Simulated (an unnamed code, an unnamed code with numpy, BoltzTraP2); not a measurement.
## LaCuS2 (invented, alpha-NaFeO2 type): Seebeck coefficient, 300 K against p-type doping, fitted and tested on a withheld row

System: LaCuS2 (invented, alpha-NaFeO2 type), 1 Cu, 1 La and 2 S in the cell, space group R-3m. Cell as run: a = 6.155, b = 6.155, c = 6.155 Å, angles 39.4, 39.4, 39.4°, 4 atoms. From the study “LaCuS2 (invented, alpha-NaFeO2 type): band edges, effective masses and transport”.

Method: DFT PBE, scalar-relativistic, plane waves, PAW (unnamed code). Settings shared by all rows: cutoff 420 eV. Semilocal functionals usually give gaps that are too small, and light masses that are too light along with them. Spin–orbit coupling is left out, which can shift and split bands of the heavier elements. The structure was built on a prototype and is not known to exist; its stability against other structures was not tested.

Boltzmann transport in rigid bands with a constant relaxation time, without phonon drag. Mean of the diagonal.

The table, with one value held back:

```
p-type doping (cm⁻³)  Seebeck coefficient, 300 K (μV/K)
            1.000e17                              907.7
            1.000e18                              709.4
            3.000e18                              614.8
            1.000e19                              511.5
            3.000e19                              418.0
            1.000e20                              318.2
            3.000e20                                  ?
            1.000e21                              151.8
```

**Question.** Choose a law, fit it, and give the withheld Seebeck coefficient, 300 K (p-type doping = 3.000e20 cm⁻³).

**Law.** For a non-degenerate semiconductor the Seebeck coefficient moves by (k/e) ln 10 = 198 μV/K for each decade of carriers, a straight line in log10 n. Only rows with |S| over 200 μV/K (a picked bound, near the onset of degeneracy) and past any maximum of |S| are used. In symbols, S = c0 + c1 log10 n, with Seebeck coefficient, 300 K in μV/K.

**Fit.** Least squares on 6 rows: the means are 18.659 for log10 n and 579.933 for the value; the sums about the means are Sxx = 5.80337 and Sxy = -1142.21. So c1 = Sxy/Sxx = -196.818 and c0 = 579.933 − c1 × 18.659 = 4252.37.

```
p-type doping (cm⁻³)  log10 n  computed     fit  computed − fit
            1.000e17       17     907.7  906.46            1.24
            1.000e18       18     709.4  709.65           -0.25
            3.000e18   18.477     614.8  615.76           -0.96
            1.000e19       19     511.5  512.83           -1.33
            3.000e19   19.477     418.0  418.95           -0.95
            1.000e20       20     318.2  316.01            2.19
```

The slope is -197 μV/K a decade, 99 % of the non-degenerate 198.

**Prediction.** At p-type doping = 3.000e20 cm⁻³, log10 n = 20.477, so the law predicts 222.13 μV/K. The computed value is 233.0 μV/K, 10.87 above the prediction (4.9 % of it). The row lies beyond the fitted rows, so this is an extrapolation. The miss is 8.4 times the rms residual of the fit, 1.29.

So the prediction fails: the law follows the fitted rows but not this one.

Measured cost of this study's runs, whether or not they are used above (unnamed code, PBE, LaCuS2, 4 atoms, cutoff 420 eV), all on 2 threads of Arm Neoverse V1, shared host:

| run | k-mesh | dense mesh | runs | wall time |
| --- | --- | --- | --- | --- |
| SCF | 6×6×6 | – | 1 | 2.9 s |
| cell relaxation | 6×6×6 | – | 1 | 22 s |
| cell relaxation | 9×9×9 | – | 2 | 21 to 27 s each |
| SCF, dense-mesh levels and bands, from a saved state | 9×9×9 | 18×18×18 | 1 | 30 s |
| SCF and states at listed k-points, from a saved state | 9×9×9 | – | 3 | 7 to 16 s each |

[Launcher and loader lines and one remark on files are left out of these logs.]

[Logs are printed without paths, hosts, clocks, repeated set-up lines and the standing remarks that a program may print on its own settings, such as how far it seeks lower states.]

[Hosts, paths, dates, database ids (printed as entryN), source tags and the programs' standing remarks are cut or masked in the printed files.]
